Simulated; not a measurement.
## Au(100) / 2 layers V(100) / Au(100): conductance against the span of the density's k-mesh

A convergence study of Au(100) / 2 layers V(100) / Au(100) over the span of the density's k-mesh.

Calculated with an electronic-structure code; plane-wave DFT, PBE, PAW files; ballistic transport by layer matching (Landauer), zero bias.

### 1. Starting point

The cell holds 10 atoms: 8 Au and 2 V. Its edges and angles: a = 2.884 Å, b = 2.884 Å, c = 19.645 Å, α = 90.0°, β = 90.0°, γ = 90.0°. It derives from Au and V. Regions: lead, 8 atoms (8 Au); films, 2 atoms (2 V). The structure is stacked along c, and the current runs across the ab planes.

### 2. Rung 1

This rung of a ladder sets the span of the density's k-mesh to 8 Å, coarser than advised. Energies from -0.27 to 0.27 eV in steps of 0.036 eV cover the slope of the Fermi function at 300 K, so the program can form a conductance.

input.yaml

```yaml
crystal:
  lattice:
    - [2.8837582304, 0.0, 0.0]
    - [0.0, 2.8837582304, 0.0]
    - [0.0, 0.0, 19.6448778934]
  atoms:
    - { symbol: Au, position: [0.0, 0.0, 0.0518996608] }
    - { symbol: Au, position: [0.5, 0.5, 0.1556989825] }
    - { symbol: Au, position: [0.0, 0.0, 0.2594983042] }
    - { symbol: Au, position: [0.5, 0.5, 0.3632976259] }
    - { symbol: V, position: [0.0, 0.0, 0.4575986434] }
    - { symbol: V, position: [0.5, 0.5, 0.5424013566] }
    - { symbol: Au, position: [0.0, 0.0, 0.6367023741] }
    - { symbol: Au, position: [0.5, 0.5, 0.7405016958] }
    - { symbol: Au, position: [0.0, 0.0, 0.8443010175] }
    - { symbol: Au, position: [0.5, 0.5, 0.9481003392] }
kpoints:
  mp_grid: { grid: [3, 3, 1] }
hamiltonian:
  xc: pbe
scf:
  occupations: { method: fermi_dirac, width: 0.1 }
output:
  transmission:
    leads: [[0, 1]]
    kmesh: [16, 16]
    e_range: [-0.27, 0.27]
    de: 0.036
```

On the command line:

```sh
$ dft run input.yaml --threads 4 --pin off --max-ram 8192MiB --backend cpu --events-out ev --progress --plain --runs-dir out
```

Numbers of over 12 decimals in the logs are rounded to 6 here.

Output:

```text
Engine: dft, aarch64-unknown-linux-gnu
Pseudopotentials: kind: paw
Pseudopotential: Au, paw, valence charge 19, recommended cutoff 420 eV (normal), Au.paw
Pseudopotential: V, paw, valence charge 13, recommended cutoff 420 eV (normal), V.paw
Functional definition: PBE
  parameter kappa = 0.804
  parameter beta = 0.066725
  exchange = pbe_x(kappa = kappa, mu = beta*pi^2/3)
  correlation = pbe_c(beta = beta)
Crystal: 10 atoms, lattice volume = 163.368 Å³
Basis set: ecut = 420 eV, 3173 PW (Γ)
Bands: 107, of which v1, the nominal top of the filled ones, is band 89 counted from 1 (88 counted from 0)
Symmetry: 16 space group operations
Space group: P4/nmm (ITA 129), of the structure as read, at distance tolerance 5.5e-5 Å
k-points: 3 of 9
Non-local potential: Au, projectors of the file, l = 0: 3, l = 1: 2, l = 2: 2, l = 3: 1
Non-local potential: V, projectors of the file, l = 0: 3, l = 1: 2, l = 2: 3, l = 3: 1
PAW form: soft (Blöchl's): semilocal exchange-correlation on the pseudo side does not see the compensation charge
PAW one-centre angular grid: Au, 590 points (default); XC on 64 Gauss nodes
PAW one-centre angular grid: V, 590 points (default); XC on 64 Gauss nodes
Initial density: superposition of atomic densities (neutral atoms: chi_scale 0, normalization atom), corrected by the library's trained network
Initial wavefunctions: pseudopotential atomic-orbital guess
Functional: x = pbe(κ = 0.804, μ = 0.219515), c = pbe(β = 0.066725)
SCF iter   1: F=—  HF=-111020.980161 eV  |F-HF|=—  |Δ(HF+E_count)|=         —  Δρ=1.64e-2  dr2=8.84e0  ethr=1.77e-3  ⟨swp⟩=4.3  Hψ=925  notcnv=0  defer=3
preconditioner: auto → Kerker (q_TF=auto, 2.768 Å⁻¹)  [metal: Δε(μ)=0.158 eV  Ē_g=8.019 eV  σ=0.100 eV  W_gap=0.38  n_scr=60 (ndim 8)  ℏωp=28.8 eV  f_vac=0.000  D(μ)=6.54/eV (n_scr^D=52)]
SCF iter   2: F=—  HF=-111020.913144 eV  |F-HF|=—  |Δ(HF+E_count)|=   6.70e-2  Δρ=9.52e-3  dr2=4.31e0  ethr=1.77e-3  ⟨swp⟩=1.0  Hψ=372  notcnv=0  defer=3
SCF iter   3: F=—  HF=-111020.845079 eV  |F-HF|=—  |Δ(HF+E_count)|=   6.81e-2  Δρ=2.72e-3  dr2=1.17e-1  ethr=1.77e-3  ⟨swp⟩=1.0  Hψ=310  notcnv=0  defer=3
SCF iter   4: F=—  HF=-111020.839394 eV  |F-HF|=—  |Δ(HF+E_count)|=   5.68e-3  Δρ=8.25e-4  dr2=4.17e-2  ethr=6.56e-5  ⟨swp⟩=1.0  Hψ=372  notcnv=0  defer=11
SCF iter   5: F=—  HF=-111020.837647 eV  |F-HF|=—  |Δ(HF+E_count)|=   1.75e-3  Δρ=4.33e-4  dr2=6.47e-3  ethr=2.34e-5  ⟨swp⟩=1.0  Hψ=310  notcnv=0  defer=11
SCF iter   6: F=—  HF=-111020.837206 eV  |F-HF|=—  |Δ(HF+E_count)|=   4.42e-4  Δρ=1.66e-4  dr2=5.95e-4  ethr=3.63e-6  ⟨swp⟩=1.0  Hψ=310  notcnv=0  defer=11
SCF iter   7: F=—  HF=-111020.837114 eV  |F-HF|=—  |Δ(HF+E_count)|=   9.17e-5  Δρ=7.34e-5  dr2=1.05e-4  ethr=3.35e-7  ⟨swp⟩=1.7  Hψ=315  notcnv=0  defer=11
SCF iter   8: F=—  HF=-111020.837243 eV  |F-HF|=—  |Δ(HF+E_count)|=   1.29e-4  Δρ=3.26e-5  dr2=1.94e-5  ethr=5.89e-8  ⟨swp⟩=1.3  Hψ=324  notcnv=0  defer=11
SCF iter   9: F=—  HF=-111020.837222 eV  |F-HF|=—  |Δ(HF+E_count)|=   2.09e-5  Δρ=1.13e-5  dr2=1.16e-6  ethr=1.09e-8  ⟨swp⟩=1.3  Hψ=314  notcnv=0  defer=11
SCF iter  10: F=—  HF=-111020.837222 eV  |F-HF|=—  |Δ(HF+E_count)|=   6.60e-8  Δρ=5.09e-6  dr2=1.97e-7  ethr=6.52e-10  ⟨swp⟩=2.0  Hψ=379  notcnv=0  defer=11
SCF iter  11: F=-111020.837222 eV  HF=-111020.837222 eV  |F-HF|=4.83e-8  |Δ(HF+E_count)|=   1.60e-8  Δρ=1.93e-6  dr2=5.10e-8  ethr=5.62e-11  ⟨swp⟩=7.7  Hψ=867  notcnv=0
SCF 1 converged in 11 iterations: F = -111020.837222 eV  dr2 = 5.10e-8
  greatest PAW one-centre occupation: 1.000 electrons in one spin orbital (limit 2), on the Au atom at site 6 (counted from 0), in its partial waves of l = 0
transmission: 131 of 1305 steps passed
transmission: 261 of 1305 steps passed
[...]
transmission: 1305 of 1305 steps passed
SCF converged after 11 iterations
Free energy (F): -111020.837222 eV
Harris-Foulkes:  -111020.837222 eV  (|F-HF|=4.83e-8)
Internal energy: -111020.573947 eV  (E = F + TS)
E sigma→0 (E₀):  -111020.705584 eV
Entropy (-TS):   -0.263275 eV (-26.327 meV/atom)
Fermi energy:    20.071860 eV
--- Per-component energies (eV) ---
  E_band       = -1964.091431
  E_kinetic    = 5510.745719
  E_local      = -16127.168815  (includes V_loc(G=0)·N_el)
  E_nonlocal   = 498.026889
  E_hartree    = 6987.229950
  E_xc         = -2087.946465
  E_vxc        = -2536.776447  (∫ρ·V_xc dr)
  E_paw        = -79876.215989  (= ΣΔE_a)
  E_vpaw       = -3283.383613  (= ΣTr[D̂ρ^β])
  E_aug_tail   = 0.012344  (compensation charges beyond the density's cutoff)
  E_ewald      = -25925.257580
  E_smearing   = -0.263275  (= −TS)
  E_closure    = -0.000000  (closes the sum)
  Σ components = -111020.837222   (vs F -111020.837222, Δ=0.00e0)
--- Band table (eV) ---
  k-point 0: bands = [... 85 lower, 18.2727, 18.3009, 18.4972, 18.4972, 19.5778, 19.8657, 20.2279, 20.2279, ... 14 higher]
  k-point 1: bands = [... 85 lower, 18.3029, 18.3980, 18.8925, 19.5399, 20.0395, 20.2338, 20.2480, 20.4875, ... 14 higher]
  k-point 2: bands = [... 85 lower, 18.7074, 19.7501, 20.0568, 20.8407, 20.8585, 20.8971, 21.2586, 21.5880, ... 14 higher]
--- Transmission ---
  basis      : 69 plane waves across, 29 finite elements along
  points     : 45, standing for a mesh of 16 x 16
  filling    : by the input's occupations and mesh, since the crystals that have channels conduct as metals do. If one of these is a semiconductor, that mesh has misplaced its level
  energies   : 16 from -0.270000 to 0.270000 eV about the Fermi level, 0.036000 eV apart; the leads are filled to 0.000000 eV, and channels, transmission and decay are at 0.018000 eV
  crystal 0  : Au1, at the sites [0, 1], period 2.0391 Å, over 16.31 Å; its Hamiltonian steps by up to 64.6 meV: too much for a lead, lay more layers or, if its atoms are ordered, name the step of that order
    offset         : up to 0.0000 Å between an atom of the period and one for which it stands
    filled         : the energies don't show the level at which it is neutral, so that its conductances can be far off (widen output.transmission.e_range or lay more layers, and without a second SCF fill by fermi_dirac at their temperature on more k-points)
    channels       : 9.101562e-1 a spin
    conductance    : 8.4546e14 S/m² at 300 K; may be off by some 0.0 % by where its bands' edges are placed, 9.1 % from the k-mesh
    slowest decay  : 0.0779 /Å at (0.4375, 0.4375)
  junction   : crystal 0 to crystal 0, 0.70 to 18.30 Å
    transmission   : 4.662985e-1 a spin
    conductance    : 4.4382e14 S/m² at 300 K (3.6425e14 on every other point, 4.3889e14 on every other energy)
    error estimate : 1.1 % from the energy spacing and 0.0 % from band edges of the leads and from resonances (wavevectors taken as independent; lower de), 15.0 % from the k-mesh, 51.0 % from the steps of its leads' Hamiltonians or their offsets (lay more layers)
    resistance     : 1.0703e-3 Ω µm² beyond half of each lead's own
```

It took 26 s on 4 threads of Arm Neoverse V1, shared host; peak memory 0.48 GiB.

The column dr2 measures how far the density is from self-consistency, as an energy; F and HF (Harris–Foulkes) agree once it is small.

The run finished; it serves as a test, and its numbers are not taken as the result.

### 3. Rung 2

This rung of a ladder sets the span of the density's k-mesh to 12 Å, coarser than advised.

input.yaml, as its differences from that of step 2:

```diff
@@ -17,3 +17,3 @@
 kpoints:
-  mp_grid: { grid: [3, 3, 1] }
+  mp_grid: { grid: [5, 5, 1] }
 hamiltonian:
```

Output:

```text
[...]
Crystal: 10 atoms, lattice volume = 163.368 Å³
Basis set: ecut = 420 eV, 3173 PW (Γ)
Bands: 107, of which v1, the nominal top of the filled ones, is band 89 counted from 1 (88 counted from 0)
Symmetry: 16 space group operations
[...]
k-points: 6 of 25
[...]
SCF iter   1: F=—  HF=-111019.540530 eV  |F-HF|=—  |Δ(HF+E_count)|=         —  Δρ=6.76e-3  dr2=1.41e0  ethr=1.77e-3  ⟨swp⟩=4.8  Hψ=1865  notcnv=0  defer=11
[...]
SCF iter  10: F=-111019.509120 eV  HF=-111019.509120 eV  |F-HF|=2.30e-8  |Δ(HF+E_count)|=   7.00e-9  Δρ=1.63e-6  dr2=2.56e-8  ethr=5.62e-11  ⟨swp⟩=7.8  Hψ=1562  notcnv=0
SCF 1 converged in 10 iterations: F = -111019.509120 eV  dr2 = 2.56e-8
[...]
transmission: 131 of 1305 steps passed
transmission: 261 of 1305 steps passed
[...]
transmission: 1305 of 1305 steps passed
SCF converged after 10 iterations
Free energy (F): -111019.509120 eV
[...]
Internal energy: -111019.292849 eV  (E = F + TS)
E sigma→0 (E₀):  -111019.400985 eV
Entropy (-TS):   -0.216271 eV (-21.627 meV/atom)
Fermi energy:    20.196150 eV
[...]
--- Band table (eV; the first three rows and the last of 6) ---
  k-point 0: bands = [... 85 lower, 18.1947, 18.3343, 18.4272, 18.4272, 19.5755, 19.9989, 20.3146, 20.3643, ... 14 higher]
  k-point 1: bands = [... 85 lower, 18.2756, 18.3594, 18.6366, 19.3390, 19.7281, 20.2981, 20.3119, 20.6735, ... 14 higher]
  k-point 2: bands = [... 85 lower, 18.4891, 18.6041, 19.2111, 19.8362, 20.1217, 20.2320, 20.2838, 20.5884, ... 14 higher]
  k-point 5: bands = [... 85 lower, 19.3528, 20.8926, 20.9484, 21.3944, 21.4058, 21.5214, 21.7861, 22.3908, ... 14 higher]
--- Transmission ---
  basis      : 69 plane waves across, 29 finite elements along
  points     : 45, standing for a mesh of 16 x 16
[...]
filled         : 107.5 meV under the level at which it is neutral
    channels       : 9.101562e-1 a spin
[...]
slowest decay  : 0.1149 /Å at (0.5000, 0.1875)
  junction   : crystal 0 to crystal 0, 0.70 to 18.30 Å
    transmission   : 5.106148e-1 a spin
[...]
resistance     : 9.9838e-4 Ω µm² beyond half of each lead's own
```

Elapsed: 26 s, on 4 threads; peak memory 0.62 GiB.

The run finished; it serves as a test, and its numbers are not taken as the result.

### 4. Rung 3

This rung of a ladder sets the span of the density's k-mesh to 18 Å.

input.yaml, as its differences from that of step 3:

```diff
@@ -17,3 +17,3 @@
 kpoints:
-  mp_grid: { grid: [5, 5, 1] }
+  mp_grid: { grid: [7, 7, 1] }
 hamiltonian:
```

Output:

```text
[...]
Crystal: 10 atoms, lattice volume = 163.368 Å³
Basis set: ecut = 420 eV, 3173 PW (Γ)
Bands: 107, of which v1, the nominal top of the filled ones, is band 89 counted from 1 (88 counted from 0)
Symmetry: 16 space group operations
[...]
k-points: 10 of 49
[...]
SCF iter   1: F=—  HF=-111019.159208 eV  |F-HF|=—  |Δ(HF+E_count)|=         —  Δρ=5.79e-3  dr2=6.07e-1  ethr=1.77e-3  ⟨swp⟩=4.8  Hψ=3134  notcnv=0  defer=11
[...]
SCF iter  10: F=-111019.148018 eV  HF=-111019.148018 eV  |F-HF|=9.58e-9  |Δ(HF+E_count)|=   3.73e-9  Δρ=9.39e-7  dr2=1.03e-8  ethr=5.62e-11  ⟨swp⟩=6.9  Hψ=2323  notcnv=0
SCF 1 converged in 10 iterations: F = -111019.148018 eV  dr2 = 1.03e-8
[...]
transmission: 131 of 1305 steps passed
transmission: 261 of 1305 steps passed
[...]
transmission: 1305 of 1305 steps passed
SCF converged after 10 iterations
Free energy (F): -111019.148018 eV
[...]
Internal energy: -111018.902555 eV  (E = F + TS)
E sigma→0 (E₀):  -111019.025287 eV
Entropy (-TS):   -0.245463 eV (-24.546 meV/atom)
Fermi energy:    20.253928 eV
[...]
--- Band table (eV; the first three rows and the last of 10) ---
  k-point 0: bands = [... 85 lower, 18.1222, 18.3612, 18.3669, 18.3669, 19.5652, 20.0656, 20.3600, 20.4395, ... 14 higher]
  k-point 1: bands = [... 85 lower, 18.1948, 18.3161, 18.3474, 19.1771, 19.8956, 20.1661, 20.4221, 20.4662, ... 14 higher]
  k-point 2: bands = [... 85 lower, 18.3033, 18.6615, 18.7654, 19.5956, 20.0266, 20.2982, 20.5591, 20.7557, ... 14 higher]
  k-point 9: bands = [... 85 lower, 19.9795, 20.8168, 21.5437, 21.6089, 21.7622, 21.9411, 22.0459, 22.5114, ... 14 higher]
--- Transmission ---
  basis      : 69 plane waves across, 29 finite elements along
  points     : 45, standing for a mesh of 16 x 16
[...]
filled         : 18.2 meV over the level at which it is neutral
    channels       : 9.414062e-1 a spin
[...]
slowest decay  : 0.1180 /Å at (0.5000, 0.2500)
  junction   : crystal 0 to crystal 0, 0.70 to 18.30 Å
    transmission   : 5.283832e-1 a spin
[...]
resistance     : 1.0081e-3 Ω µm² beyond half of each lead's own
```

It took 26 s on 4 threads; peak memory 0.66 GiB.

This run has no spin polarisation, although V can carry a moment.

This step gave:

```
free energy                                                                : -111019.1480 eV
energy at zero smearing                                                    : -111019.0253 eV
Fermi energy                                                               : 20.25 eV
cell area                                                                  : 8.316 Å²
step of the lead's potential                                               : 41.7 meV
ballistic conductance of the lead                                          : 8.75e14 S/m²
estimated errors of the lead's conductance                                 : 0, 8.9, 0.2 % (band edges, k-mesh, distance from neutral)
lead conductance per cell                                                  : 0.9396 G₀
conductance of the junction                                                : 4.65e14 S/m²
junction conductance per cell                                              : 0.4991 G₀
estimated errors of the junction's conductance                             : 0.4, 0, 16.6, 31.1, 1.3 % (energy step, band edges, k-mesh, leads' steps, distance from neutral)
area resistance that the stack adds (contact term taken off, spin by spin) : 1.008 fΩ m²
```

Per spin. Transmission, zone mean against energy, zero at the Fermi level:

```tsv
energy (eV)	transmission, zone mean
-0.270	0.469
-0.234	0.455
-0.198	0.434
-0.162	0.389
-0.126	0.397
-0.090	0.427
-0.054	0.462
-0.018	0.520
0.018	0.528
0.054	0.457
0.090	0.460
0.126	0.432
0.162	0.433
0.198	0.487
0.234	0.443
0.270	0.426
```

The lead's potential steps by 42 meV from period to period, which the log calls too much for a lead. The program estimates the junction's conductance to 17 % from the k-mesh, 1.3 % from the leads' distance from neutral and 31 % from their steps; more lead layers would test the latter.

### 5. Rung 4

This rung of a ladder sets the span of the density's k-mesh to 27 Å.

input.yaml, as its differences from that of step 4:

```diff
@@ -17,3 +17,3 @@
 kpoints:
-  mp_grid: { grid: [7, 7, 1] }
+  mp_grid: { grid: [10, 10, 2] }
 hamiltonian:
```

Output:

```text
[...]
Crystal: 10 atoms, lattice volume = 163.368 Å³
Basis set: ecut = 420 eV, 3173 PW (Γ)
Bands: 107, of which v1, the nominal top of the filled ones, is band 89 counted from 1 (88 counted from 0)
Symmetry: 16 space group operations
[...]
k-points: 42 of 200
[...]
--- Transmission ---
  basis      : 69 plane waves across, 29 finite elements along
  points     : 45, standing for a mesh of 16 x 16
[...]
filled         : 14.8 meV under the level at which it is neutral
    channels       : 9.414062e-1 a spin
[...]
slowest decay  : 0.1371 /Å at (0.5000, 0.2500)
  junction   : crystal 0 to crystal 0, 0.70 to 18.30 Å
    transmission   : 5.231764e-1 a spin
[...]
resistance     : 9.9910e-4 Ω µm² beyond half of each lead's own
[key lines of the parts left out:]
SCF converged after 9 iterations
Free energy (F): -111019.033395 eV
Fermi energy:    20.180077 eV
```

Elapsed: 35 s, on 4 threads; peak memory 0.92 GiB.

Numbers from this step:

| Quantity | Value |
| --- | --- |
| free energy | -111019.0334 eV |
| energy at zero smearing | -111018.8991 eV |
| Fermi energy | 20.18 eV |
| step of the lead's potential | 4.7 meV |
| ballistic conductance of the lead | 8.71e14 S/m² |
| estimated errors of the lead's conductance | 0, 8.5, 0.3 % (band edges, k-mesh, distance from neutral) |
| lead conductance per cell | 0.9347 G₀ |
| conductance of the junction | 4.66e14 S/m² |
| junction conductance per cell | 0.4998 G₀ |
| estimated errors of the junction's conductance | 0.3, 0, 17.1, 3.4, 0.4 % (energy step, band edges, k-mesh, leads' steps, distance from neutral) |
| area resistance that the stack adds (contact term taken off, spin by spin) | 0.9991 fΩ m² |

The conductance of the junction is 4.7e14 S/m², 0.14 % over the 4.7e14 S/m² of the last finished run, within the error estimates, leads' steps apart, of 17 and 17 %.

(Continued in part 2 of 2.)

[Logs are printed without paths, hosts, clocks, repeated set-up lines and the standing remarks that a program may print on its own settings, such as how far it seeks lower states.]

[Hosts, paths, dates, database ids (printed as entryN), source tags and the programs' standing remarks are cut or masked in the printed files.]
